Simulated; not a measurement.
## free-standing triangular Ni monolayer: parallel and opposed starts

Aim: find out whether free-standing triangular Ni monolayer carries moments, and which collinear order costs least.

Program: an electronic-structure code. Level of theory: PBEsol; plane-wave spin-polarised DFT, collinear, PAW, relaxation of atoms; PAW set soft_1. Results are calculated unless marked as measured.

### Step 1. Starting point

The cell holds 1 atom: 1 Ni. Its edges and angles: a = 2.480 Å, b = 2.480 Å, c = 14.000 Å, α = 90.0°, β = 90.0°, γ = 120.0°. model lattice. Vacuum lies along c.

### Step 2. Coarse relaxation

The input, input.yaml:

```yaml
crystal:
  lattice:
    - [2.48, 0.0, 0.0]
    - [-1.24, 2.147743, 0.0]
    - [0.0, 0.0, 14.0]
  atoms:
    - { symbol: Ni, position: [0.0, 0.0, 0.5], spin: 1.0 }
magnetization:
  spin_polarized: true
kpoints:
  mp_grid: { grid: [10, 10, 1] }
hamiltonian:
  xc: pbesol
  pseudopotentials: { kind: paw, paw: { folder: soft_1 }, xc_functional: pbe }
scf:
  occupations: { method: fermi_dirac, width: 0.05 }
  lower_state_search: "off"
relax:
  adjacent_minimum: "off"
  f_tol: 0.05
  max_steps: 40
```

On the command line:

```console
dft run input.yaml --threads 4 --pin off --max-ram 8192MiB --backend cpu --events-out ev --progress --plain --runs-dir out
```

Numbers of over 12 decimals in the logs are rounded to 6 here.

Log:

```text
Engine: dft, aarch64-unknown-linux-gnu
Pseudopotentials: kind: paw
Pseudopotential: Ni, paw, valence charge 18, recommended cutoff 420 eV (normal), soft_1/Ni.paw
Functional definition: PBEsol
  exchange = pbesol_x
  correlation = pbesol_c
Crystal: 1 atoms, lattice volume = 74.570 Å³
Basis set: ecut = 420 eV, 1397 PW (Γ), exchange–correlation on 36×36×192 points (8 copies of the dense FFT grid, shifted against one another)
Bands: 14, of which v1, the nominal top of the filled ones, is band 9 counted from 1 (8 counted from 0)
Symmetry: 24 space group operations
Space group: P6/mmm (ITA 191), of the structure as read, at distance tolerance 4.2e-5 Å
Magnetic group: BNS 191.233 (UNI 1463), of the structure as read, at distance tolerance 4.2e-5 Å
k-points: 14 of 100
Non-local potential: Ni, projectors of the file, l = 0: 3, l = 1: 2, l = 2: 3, l = 3: 1
PAW form: soft (Blöchl's): semilocal exchange-correlation on the pseudo side does not see the compensation charge
PAW frozen core: Ni, regenerated for the run's functional, and the local potential with it (the file was generated under x = pbe(κ = 0.804, μ = 0.219515), c = pbe(β = 0.066725))
PAW one-centre angular grid: Ni, 590 points (default); XC on 64 Gauss nodes
Initial density: superposition of atomic densities (neutral atoms: chi_scale 0, normalization atom)
Starting moments: Σ|m| = 1 μB on 1 of 1 site
Initial wavefunctions: pseudopotential atomic-orbital guess
Functional: x = pbesol(κ = 0.804, μ = 0.123457), c = pbesol(β = 0.046)
SCF iter   1: F=—  HF=-5803.879000 eV  |F-HF|=—  |Δ(HF+E_count)|=         —  Δρ=4.02e-2 (↑2.34e-2 ↓4.02e-2)  dr2=2.50e0  dr2_m=5.85e-2  M=0.740 μB ∫|m|=0.748 μB  β_m=0.30  ethr=3.10e-3  ⟨swp⟩=5.9  Hψ=2243  notcnv=0
preconditioner: auto → LDOS  [metal: Δε(μ)=0.087 eV  Ē_g=10.464 eV  σ=0.050 eV  W_gap=0.40  n_scr=8 (ndim 8)  ℏωp=13.6 eV  f_vac=0.700  D(μ)=4.32/eV (n_scr^D=56)]
spin=Collinear: LDOS preconditioning applied to the charge; magnetization (m = ρ↑ − ρ↓) channel mixes plain (no charge-response kernel on spin).
SCF iter   2: F=—  HF=-5803.572402 eV  |F-HF|=—  |Δ(HF+E_count)|=   3.07e-1  Δρ=1.57e-2 (↑1.09e-2 ↓1.57e-2)  dr2=6.56e-1  dr2_m=1.09e-2  M=0.740 μB ∫|m|=0.799 μB  β_m=0.30  ethr=3.10e-3  ⟨swp⟩=2.9  Hψ=876  notcnv=0  defer=12
SCF iter   3: F=—  HF=-5803.438679 eV  |F-HF|=—  |Δ(HF+E_count)|=   1.34e-1  Δρ=7.18e-3 (↑6.02e-3 ↓7.18e-3)  dr2=1.92e-1  dr2_m=6.95e-3  M=0.740 μB ∫|m|=0.825 μB  β_m=0.30  ethr=3.10e-3  ⟨swp⟩=2.3  Hψ=545  notcnv=0  defer=12
SCF iter   4: F=—  HF=-5803.388773 eV  |F-HF|=—  |Δ(HF+E_count)|=   4.99e-2  Δρ=4.96e-3 (↑3.04e-3 ↓4.96e-3)  dr2=1.06e-2  dr2_m=5.61e-3  M=0.740 μB ∫|m|=0.851 μB  β_m=1.00  ethr=1.07e-3  ⟨swp⟩=3.3  Hψ=731  notcnv=0  defer=12
SCF iter   5: F=—  HF=-5803.405956 eV  |F-HF|=—  |Δ(HF+E_count)|=   1.72e-2  Δρ=2.95e-3 (↑1.66e-3 ↓2.95e-3)  dr2=2.90e-3  dr2_m=1.60e-3  M=0.739 μB ∫|m|=0.881 μB  β_m=1.00  ethr=5.90e-5  ⟨swp⟩=2.5  Hψ=732  notcnv=0  defer=11
SCF iter   6: F=—  HF=-5803.414963 eV  |F-HF|=—  |Δ(HF+E_count)|=   9.01e-3  Δρ=1.06e-3 (↑5.98e-4 ↓1.06e-3)  dr2=1.97e-4  dr2_m=2.57e-4  M=0.739 μB ∫|m|=0.889 μB  β_m=1.00  ethr=1.61e-5  ⟨swp⟩=2.5  Hψ=679  notcnv=0  defer=11
SCF iter   7: F=—  HF=-5803.417416 eV  |F-HF|=—  |Δ(HF+E_count)|=   2.45e-3  Δρ=1.21e-3 (↑2.99e-4 ↓1.21e-3)  dr2=4.45e-4  dr2_m=1.91e-4  M=0.739 μB ∫|m|=0.897 μB  β_m=0.30  ethr=1.09e-6  ⟨swp⟩=2.1  Hψ=731  notcnv=0  defer=10
Mixer restart at iter 7: flushing history
spin-set hold released at iteration 7 (site moments contracting): the magnetisation degrees of freedom join the quasi-Newton model from the next iteration; the mixer history was flushed
SCF iter   8: F=—  HF=-5803.419402 eV  |F-HF|=—  |Δ(HF+E_count)|=   1.99e-3  Δρ=1.28e-3 (↑2.30e-4 ↓1.28e-3)  dr2=2.62e-4  dr2_m=2.67e-4  M=0.739 μB ∫|m|=0.899 μB  β_m=0.44  ethr=1.09e-6  ⟨swp⟩=2.1  Hψ=606  notcnv=0  defer=7
SCF iter   9: F=—  HF=-5803.422810 eV  |F-HF|=—  |Δ(HF+E_count)|=   3.41e-3  Δρ=1.10e-3 (↑4.27e-4 ↓1.10e-3)  dr2=7.07e-4  dr2_m=1.41e-4  M=0.739 μB ∫|m|=0.908 μB  β_m=0.60  ethr=1.09e-6  ⟨swp⟩=2.2  Hψ=761  notcnv=0  defer=7
SCF iter  10: F=—  HF=-5803.422998 eV  |F-HF|=—  |Δ(HF+E_count)|=   1.88e-4  Δρ=4.70e-4 (↑4.70e-4 ↓4.62e-4)  dr2=3.01e-4  dr2_m=1.15e-5  M=0.739 μB ∫|m|=0.912 μB  β_m=0.57  ethr=1.09e-6  ⟨swp⟩=2.4  Hψ=797  notcnv=0  defer=6
SCF iter  11: F=—  HF=-5803.423080 eV  |F-HF|=—  |Δ(HF+E_count)|=   8.21e-5  Δρ=1.37e-4 (↑1.37e-4 ↓7.87e-5)  dr2=1.59e-5  dr2_m=1.33e-6  M=0.739 μB ∫|m|=0.911 μB  β_m=0.60  ethr=1.09e-6  ⟨swp⟩=2.0  Hψ=588  notcnv=0  defer=6
SCF iter  12: F=—  HF=-5803.423101 eV  |F-HF|=—  |Δ(HF+E_count)|=   2.10e-5  Δρ=4.37e-5 (↑3.16e-5 ↓4.37e-5)  dr2=1.47e-7  dr2_m=8.24e-7  M=0.739 μB ∫|m|=0.911 μB  β_m=0.76  ethr=8.81e-8  ⟨swp⟩=2.1  Hψ=597  notcnv=0  defer=8
iter 13 did not close the SCF: its close was put off for a magnetic moment that had not settled (scf_convergence_deferred on its scf_iter line)
SCF iter  13: F=-5803.423102 eV  HF=-5803.423102 eV  |F-HF|=1.14e-9  |Δ(HF+E_count)|=   1.25e-6  Δρ=1.06e-5 (↑1.06e-5 ↓2.65e-6)  dr2=4.39e-8  dr2_m=2.00e-8  M=0.739 μB ∫|m|=0.912 μB  β_m=0.88  ethr=5.56e-10  ⟨swp⟩=4.9  Hψ=1303  notcnv=0
SCF iter  14: F=-5803.423102 eV  HF=-5803.423102 eV  |F-HF|=1.51e-9  |Δ(HF+E_count)|=   3.79e-8  Δρ=2.60e-6 (↑4.78e-7 ↓2.60e-6)  dr2=3.29e-9  dr2_m=8.22e-10  M=0.739 μB ∫|m|=0.912 μB  ethr=2.44e-10  ⟨swp⟩=2.5  Hψ=1340  notcnv=0
SCF 1 converged in 14 iterations: F = -5803.423102 eV  dr2 = 3.29e-9
[...]
relax step   1: F+E_penalty+E_count = -5803.42310195 eV  Δ(F+E_penalty+E_count) = +0.000e0 eV  max|allowed force component| = 0.000e0 eV/Å  Δτ_max = 0.0000 Å  (14 SCF iters, accepted)
SCF converged after 14 iterations
Magnetization: 0.7391 μB (9.3696 up, 8.6304 down)
Absolute magnetization: 0.9122 μB (∫|ρ↑−ρ↓|, with the PAW one-centre terms)
Spin contamination: 0.0192 ħ² per cell (⟨S²⟩ above its minimum at these occupations)
Per-site moments (μB) at R_I (Å): [(0.817878, 1.023000)]
Free energy (F): -5803.423102 eV
Harris-Foulkes:  -5803.423102 eV  (|F-HF|=1.51e-9)
Internal energy: -5803.400014 eV  (E = F + TS)
E sigma→0 (E₀):  -5803.411558 eV
Entropy (-TS):   -0.023088 eV (-23.088 meV/atom)
Fermi energy:    -2.027863 eV
--- Per-component energies (eV) ---
  E_band       = -634.370356
  E_kinetic    = 335.929438
  E_local      = -13387.674999  (includes V_loc(G=0)·N_el)
  E_nonlocal   = -111.654018
  E_hartree    = 6636.263793
  E_xc         = -108.936722
  E_vxc        = -141.034810  (∫ρ·V_xc dr)
  E_paw        = -1625.092587  (= ΣΔE_a)
  E_vpaw       = -602.469979  (= ΣTr[D̂ρ^β])
  E_aug_tail   = 0.000915  (compensation charges beyond the density's cutoff)
  E_ewald      = 2457.566876
  E_core_change = 0.197289  (= ΣΔE_core)
  E_smearing   = -0.023088  (= −TS)
  E_closure    = -0.000000  (closes the sum)
  Σ components = -5803.423102   (vs F -5803.423102, Δ=0.00e0)
--- Forces (eV/Å), atoms counted from 1 ---
  atom   1  Ni     0.00000000     0.00000000     0.00000000
  max |Σ_I F_I| component: 6.83e-28 eV/Å
--- Relaxed structure (1 steps of the walk, 1 accepted, 0 SCFs on fresh bases) ---
  F+E_penalty+E_count = -5803.42310195 eV   max|allowed force component| = 0.000e0 eV/Å
  atoms:
    - { symbol: Ni, position: [0.0, 0.0, 0.5] }
```

It took 1.1 s on 4 threads of Arm Neoverse V1, shared host; peak memory 0.3 GiB; 3.1 s of CPU time.

The forces vanish from the start, and no atom moves.

### Step 3. Relaxation

The geometry of step 2 again, with the k-mesh and the force threshold changed.

Edit input.yaml of step 2 so:

```diff
@@ -10,3 +10,3 @@
 kpoints:
-  mp_grid: { grid: [10, 10, 1] }
+  mp_grid: { grid: [16, 16, 1] }
 hamiltonian:
@@ -19,3 +19,3 @@
   adjacent_minimum: "off"
-  f_tol: 0.05
-  max_steps: 40
+  f_tol: 0.01
+  max_steps: 60
```

Log:

```text
[...]
Crystal: 1 atoms, lattice volume = 74.570 Å³
Basis set: ecut = 420 eV, 1397 PW (Γ), exchange–correlation on 36×36×192 points (8 copies of the dense FFT grid, shifted against one another)
Bands: 14, of which v1, the nominal top of the filled ones, is band 9 counted from 1 (8 counted from 0)
Symmetry: 24 space group operations
[...]
k-points: 30 of 256
[...]
Starting moments: Σ|m| = 1 μB on 1 of 1 site
[...]
SCF iter   1: F=—  HF=-5803.878515 eV  |F-HF|=—  |Δ(HF+E_count)|=         —  Δρ=4.12e-2 (↑2.27e-2 ↓4.12e-2)  dr2=2.52e0  dr2_m=7.09e-2  M=0.711 μB ∫|m|=0.728 μB  β_m=0.30  ethr=3.10e-3  ⟨swp⟩=6.0  Hψ=4929  notcnv=0
[...]
SCF iter  16: F=—  HF=-5803.417962 eV  |F-HF|=—  |Δ(HF+E_count)|=   9.01e-5  Δρ=3.29e-4 (↑1.41e-4 ↓3.29e-4)  dr2=4.31e-5  dr2_m=1.80e-5  M=0.917 μB ∫|m|=1.023 μB  β_m=0.30  ethr=1.53e-8  ⟨swp⟩=2.0  Hψ=1235  notcnv=0  defer=25
[...]
spin-set hold released at iteration 16 (site moments' squared step at or under half its running peak, from the soft ceiling on): the magnetisation degrees of freedom join the quasi-Newton model from the next iteration; the mixer history was flushed
SCF iter  17: F=—  HF=-5803.418071 eV  |F-HF|=—  |Δ(HF+E_count)|=   1.09e-4  Δρ=2.88e-4 (↑1.70e-4 ↓2.88e-4)  dr2=1.63e-5  dr2_m=2.68e-5  M=0.917 μB ∫|m|=1.024 μB  β_m=0.59  ethr=1.53e-8  ⟨swp⟩=2.2  Hψ=1412  notcnv=0  defer=25
[...]
SCF iter  22: F=-5803.418223 eV  HF=-5803.418223 eV  |F-HF|=5.41e-9  |Δ(HF+E_count)|=   7.15e-8  Δρ=4.51e-6 (↑1.14e-6 ↓4.51e-6)  dr2=7.76e-9  dr2_m=3.00e-9  M=0.924 μB ∫|m|=1.032 μB  ethr=1.22e-10  ⟨swp⟩=2.2  Hψ=2662  notcnv=0
SCF 1 converged in 22 iterations: F = -5803.418223 eV  dr2 = 7.76e-9
[...]
relax step   1: F+E_penalty+E_count = -5803.41822306 eV  Δ(F+E_penalty+E_count) = +0.000e0 eV  max|allowed force component| = 0.000e0 eV/Å  Δτ_max = 0.0000 Å  (22 SCF iters, accepted)
SCF converged after 22 iterations
Magnetization: 0.9239 μB (9.4619 up, 8.5381 down)
Absolute magnetization: 1.0322 μB (∫|ρ↑−ρ↓|, with the PAW one-centre terms)
[...]
Per-site moments (μB) at R_I (Å): [(0.973579, 1.023000)]
Free energy (F): -5803.418223 eV
[...]
Internal energy: -5803.395494 eV  (E = F + TS)
E sigma→0 (E₀):  -5803.406858 eV
Entropy (-TS):   -0.022729 eV (-22.729 meV/atom)
Fermi energy:    -2.041248 eV
[...]
--- Relaxed structure (1 steps of the walk, 1 accepted, 0 SCFs on fresh bases) ---
  F+E_penalty+E_count = -5803.41822306 eV   max|allowed force component| = 0.000e0 eV/Å
  atoms:
    - { symbol: Ni, position: [0.0, 0.0, 0.5] }
```

Elapsed: 2.1 s, on 4 threads; peak memory 0.33 GiB.

The forces vanish from the start, and no atom moves.

### Step 4. Start 1: ferro +

The first start has every moment pointing the same way.

input.yaml, the sections that differ from step 3:

```yaml
scf:
  occupations: { method: fermi_dirac, width: 0.05 }
checkpoint:
  write: ground.run
  compress: false
  write_wavefunctions: false
  write_every: 100000
# crystal, magnetization, kpoints, hamiltonian: as in step 3
# relax: removed
```

Log:

```text
[...]
Crystal: 1 atoms, lattice volume = 74.570 Å³
Basis set: ecut = 420 eV, 1397 PW (Γ)
Bands: 14, of which v1, the nominal top of the filled ones, is band 9 counted from 1 (8 counted from 0)
Symmetry: 24 space group operations
[...]
k-points: 30 of 256
[...]
Starting moments: Σ|m| = 1 μB on 1 of 1 site
[...]
iter 1 solved again at ethr=1.73e-3 eV; its pass at ethr=3.10e-3 eV (dr2=3.11e-1 eV) is discarded
[...]
SCF iter  10: F=-5803.418217 eV  HF=-5803.418217 eV  |F-HF|=7.82e-10  |Δ(HF+E_count)|=   2.85e-9  Δρ=2.58e-6 (↑7.89e-7 ↓2.58e-6)  dr2=2.13e-9  dr2_m=1.70e-9  M=0.924 μB ∫|m|=1.032 μB  ethr=1.09e-10  ⟨swp⟩=1.1  Hψ=2467  notcnv=0
SCF 1 converged in 10 iterations: F = -5803.418217 eV  dr2 = 2.13e-9
[...]
SCF converged after 10 iterations
Magnetization: 0.9239 μB (9.4619 up, 8.5381 down)
Absolute magnetization: 1.0323 μB (∫|ρ↑−ρ↓|, with the PAW one-centre terms)
[...]
Per-site moments (μB) at R_I (Å): [(0.973593, 1.023000)]
Free energy (F): -5803.418217 eV
[...]
Internal energy: -5803.395486 eV  (E = F + TS)
E sigma→0 (E₀):  -5803.406852 eV
Entropy (-TS):   -0.022732 eV (-22.732 meV/atom)
Fermi energy:    -2.041174 eV
[...]
```

Run time: 1.4 s. Hardware: 4 threads; peak memory 0.32 GiB.

The column dr2 measures how far the density is from self-consistency, as an energy; F and HF (Harris–Foulkes) agree once it is small.

Site moment by atom:

| atom | site moment (μB) |
| --- | --- |
| Ni1 | 0.974 |

The run ends ferromagnetic, with moments up to 0.974 μB.

### Step 5. Start 2: antiferro q=(0,1/2,0) +−

Wavevectors q are in fractions of the reciprocal vectors of the first cell as typed.

Now an order with opposed moments, at the same cutoff and smearing.

The cell is doubled to 2 atoms to hold this order.

input.yaml, the sections that differ from step 4:

```yaml
crystal:
  lattice:
    - [2.48, 0.0, 0.0]
    - [-2.48, 4.295486, 0.0]
    - [0.0, 0.0, 14.0]
  atoms:
    - { symbol: Ni, position: [0.0, 0.0, 0.5], spin: 1.0 }
    - { symbol: Ni, position: [0.0, 0.5, 0.5], spin: -1.0 }
kpoints:
  mp_grid: { grid: [16, 8, 1] }
# magnetization, hamiltonian, scf, checkpoint: as in step 4
```

Log:

```text
[...]
Crystal: 2 atoms, lattice volume = 149.139 Å³
Basis set: ecut = 420 eV, 2881 PW (Γ)
Bands: 23, of which v1, the nominal top of the filled ones, is band 18 counted from 1 (17 counted from 0)
Symmetry: 8 space group operations
[...]
k-points: 41 of 128
[...]
Starting moments: Σ|m| = 2 μB on 2 of 2 sites
Starting magnetic order: antiferromagnet; a translation exchanges its spin sublattices: spin-degenerate at every k-point
[...]
SCF iter  11: F=-11606.679971 eV  HF=-11606.679971 eV  |F-HF|=2.96e-10  |Δ(HF+E_count)|=   8.77e-9  Δρ=4.46e-7 (↑4.46e-7 ↓4.46e-7)  dr2=3.56e-10  dr2_m=8.28e-11  M=0.000 μB ∫|m|=0.988 μB  ethr=2.08e-11  ⟨swp⟩=1.0  Hψ=2463  notcnv=0
SCF 1 converged in 11 iterations: F = -11606.679971 eV  dr2 = 3.56e-10
[...]
Starting moments: Σ|m| = 2 μB on 2 of 2 sites; this step starts from the density that it was given
[...]
the translation (0, 0.5, 0) carries every atom to within crystal.symmetry.tolerance of an atom of its element with the starting moment reversed, but both spin channels are solved: the run starts from a saved state that isn't shown to keep it, or this solve from the single point that its walk made first
[...]
SCF iter   8: F=-11606.836435 eV  HF=-11606.836435 eV  |F-HF|=2.89e-9  |Δ(HF+E_count)|=  3.82e-11  Δρ=1.47e-6 (↑2.29e-7 ↓1.47e-6)  dr2=3.30e-9  dr2_m=6.57e-10  M=1.848 μB ∫|m|=2.065 μB  ethr=9.12e-12  ⟨swp⟩=1.1  Hψ=4950  notcnv=0
SCF 2 converged in 8 iterations: F = -11606.836435 eV  dr2 = 3.30e-9
[...]
SCF iter   4: F=—  HF=-11606.836504 eV  |F-HF|=—  |Δ(HF+E_count)|=   5.66e-4  Δρ=9.71e-4 (↑1.59e-4 ↓9.71e-4)  dr2=1.57e-3  dr2_m=2.39e-4  M=1.850 μB ∫|m|=2.066 μB  ethr=2.78e-6  ⟨swp⟩=1.3  Hψ=5684  notcnv=0
this SCF's setup event announced max_iter 4: a cap that the engine derives, which gives way to 181 iterations because this look along open shells stands lower than the state that it set out from. From here on the SCF can send more iterations than it announced.
SCF iter   5: F=—  HF=-11606.836435 eV  |F-HF|=—  |Δ(HF+E_count)|=   6.90e-5  Δρ=8.72e-5 (↑3.88e-5 ↓8.72e-5)  dr2=1.50e-5  dr2_m=1.32e-6  M=1.848 μB ∫|m|=2.064 μB  ethr=2.78e-6  ⟨swp⟩=1.0  Hψ=4101  notcnv=0
[...]
SCF iter   9: F=-11606.836435 eV  HF=-11606.836435 eV  |F-HF|=5.11e-9  |Δ(HF+E_count)|=  4.18e-11  Δρ=2.14e-6 (↑2.17e-7 ↓2.14e-6)  dr2=5.80e-9  dr2_m=1.57e-9  M=1.848 μB ∫|m|=2.065 μB  ethr=1.64e-11  ⟨swp⟩=1.1  Hψ=4911  notcnv=0
SCF 3 converged in 9 iterations: F = -11606.836435 eV  dr2 = 5.80e-9
[...]
SCF iter   2: F=-11606.836435 eV  HF=-11606.836435 eV  |F-HF|=1.32e-9  |Δ(HF+E_count)|=   2.57e-9  Δρ=1.62e-6 (↑2.97e-7 ↓1.62e-6)  dr2=4.23e-9  dr2_m=7.99e-10  M=1.848 μB ∫|m|=2.065 μB  ethr=1.61e-11  ⟨swp⟩=4.2  Hψ=4443  notcnv=0
SCF 4 converged in 2 iterations: F = -11606.836435 eV  dr2 = 4.23e-9
WARN: the starting moments were not kept: 1 of 2 ended reversed and 1 kept their direction, counting a site from 0.1 of the cell's largest site moment. The largest reversed, site 1 (counted from 0, in the order of the report's site_moments_mub), started with -1.0 μB and closes at +9.7e-1 μB in its sphere. The starting moments cancel, and the net magnetisation is 1.9e0 μB in size, over 0.1 of its absolute magnetisatio [...]
SCF converged after 2 iterations
Magnetization: 1.8478 μB (18.9239 up, 17.0761 down)
Absolute magnetization: 2.0645 μB (∫|ρ↑−ρ↓|, with the PAW one-centre terms)
[...]
Per-site moments (μB) at R_I (Å): [(0.973593, 1.023000), (0.973615, 1.023000)]
Free energy (F): -11606.836435 eV
[...]
Internal energy: -11606.790974 eV  (E = F + TS)
E sigma→0 (E₀):  -11606.813704 eV
Entropy (-TS):   -0.045461 eV (-22.731 meV/atom)
Fermi energy:    -2.041193 eV
[...]
--- Band table (eV; the first three rows and the last of 82) ---
  k-point 0 ↑: bands = [... 14 lower, -3.2210, -2.9367, -2.9367, -2.8788, -2.4366, -0.9816, 0.2726, 3.0669, ... 1 higher]
  k-point 1 ↑: bands = [... 14 lower, -3.2103, -3.0842, -2.9477, -2.9205, -2.5069, -0.7389, -0.5533, 3.1895, ... 1 higher]
  k-point 2 ↑: bands = [... 14 lower, -3.4004, -3.1798, -3.0587, -2.9788, -2.7027, -1.9682, -0.1319, 3.5578, ... 1 higher]
  k-point 40 ↓: bands = [... 14 lower, -2.3839, -2.3839, -2.2442, -2.2442, 0.8227, 0.8227, 5.9869, 5.9869, ... 1 higher]
```

The job ended after 70 s (4 threads; peak memory 0.83 GiB; 4.6 min of CPU time).

Site moment by atom:

| atom | site moment (μB) |
| --- | --- |
| Ni1 | 0.974 |
| Ni2 | 0.974 |

The run ends ferromagnetic, with moments up to 0.974 μB; some typed moments turned over.

### Step 6. Energies of the orders

Lowest of the starts tried; no proof of the ground state; «order kept» is no where a typed moment turned over or fell under 0.15 μB. Ranking, by row:

| typed order | final state | order kept | energy over the lowest (meV an atom) | energy (meV a magnetic atom) | largest moment (μB) | net moment (μB a cell) | atoms |
| --- | --- | --- | --- | --- | --- | --- | --- |
| ferro + | ferromagnetic | yes | 0 | 0 | 0.974 | 0.924 | 1 |
| antiferro q=(0,1/2,0) +- | ferromagnetic | no | 0 | 0 | 0.974 | 1.848 | 2 |

### Step 7. Results

| Property | Result |
| --- | --- |
| lowest state found | ferromagnetic (typed ferro +) |
| largest site moment in that state | 0.974 μB |
| net moment a cell in that state | 0.92 μB |

Of the runs that finished, the ferromagnetic state from the start «ferro +» lies lowest, with moments up to 0.974 μB. 1 of 2 starts lost or turned typed moments, so their energies belong to the state reached, not the one typed.

Caveats: Only free energies at a smearing of 0.05 eV are compared; with states at the Fermi level the differences shift at zero width. Only 1 distinct collinear end states were compared; further patterns, canted and longer-period orders are not in the ranking.

[Logs and program files are shortened in this print: banners, set-up blocks, solver, clock and traceback lines can be left out without a mark of their own.]

[Logs are printed without paths, hosts, clocks, repeated set-up lines and the standing remarks that a program may print on its own settings, such as how far it seeks lower states.]

[Hosts, paths, dates, database ids (printed as entryN), source tags and the programs' standing remarks are cut or masked in the printed files.]

[Where a cell is said to come from a database of computed structures, the database is the Materials Project.]
